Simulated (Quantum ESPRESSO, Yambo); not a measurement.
Related calculations, starting from SnI2 (1T monolayer).

The cell holds 3 atoms: 1 Sn and 2 I. Its edges and angles: a = 4.579 Å, b = 4.579 Å, c = 16.000 Å, α = 90.0°, β = 90.0°, γ = 120.0°. Vacuum lies along c.

```xyz
3
Lattice="4.5786 0.0000 0.0000 -2.2893 3.9652 0.0000 0.0000 0.0000 16.0000" Properties=species:S:1:pos:R:3
Sn    0.0000    0.0000    8.0000
I     0.0000    2.6434    9.8463
I     2.2893    1.3217    6.1537
```

The structure was relaxed with PBE. The runs that relaxed it are not among those shown. Spin-orbit coupling is left out unless a run names it.

Bethe-Salpeter runs on one mesh (6×6×1) under biaxial strain per length, each on levels shifted by its own G0W0 run. Program: Yambo 5.3.0.

| run | strain (%) | binding (eV) | lowest exciton (eV) |
| --- | --- | --- | --- |
| -2 % | -2 | 0.936 | 2.855 |
| +0 % | 0 | 0.947 | 2.833 |
| +2 % | 2 | 0.962 | 2.822 |

Q: Fit the last column against the strain by a straight line and predict the withheld run, -1 % (strain = -1). How good is the prediction?

Least squares: the means are x = 0 and y = 2.837 eV; Σ(x − x̄)(y − ȳ) = -0.066 and Σ(x − x̄)² = 8, so the slope is -0.00825.

lowest exciton: 2.837 −0.00825 x eV, with an r.m.s. residual of 0.002 eV. It predicts 2.845 eV; the run gave 2.841 eV, a miss of −0.004 eV, 12 % of the range of the series. The form holds roughly.

At zero strain the line moves by −8 meV per % and the binding by +7, so the direct gap moves by their sum, −2. One mesh does not settle the size of the binding.

Limits: not at the basis limit; no spin-orbit coupling.

Measured cost of this study's runs, whether or not they are used above (PBE, SnI2, 3 atoms, cutoff 84 Ry), on shared hosts:

| program | run | k-mesh | bands | hardware | runs | wall time |
| --- | --- | --- | --- | --- | --- | --- |
| Quantum ESPRESSO's pw.x | SCF | 9×9×1 | – | 8 MPI ranks of Arm Neoverse V1 | 4 | 47 to 56 s each |
| Quantum ESPRESSO's pw.x | states at fixed density | 6×6×1 | 172 | 8 MPI ranks of Arm Neoverse V1 | 4 | 74 to 97 s each |

Each time is that of one step. Some steps read the files of earlier runs, which need not all be listed here.

[Paths, hosts, dates, memory and timing lines, banners, echoed tables and standing remarks are left out of the program output.]

[Logs are printed without paths, hosts, clocks, repeated set-up lines and the standing remarks that a program may print on its own settings, such as how far it seeks lower states.]

[Runs of the session that timed out or met a known fault of the program may be left out.]

[Hosts, paths, dates, database ids (printed as entryN), source tags and the programs' standing remarks are cut or masked in the printed files.]

[This study's Quantum ESPRESSO runs used version 7.5.]
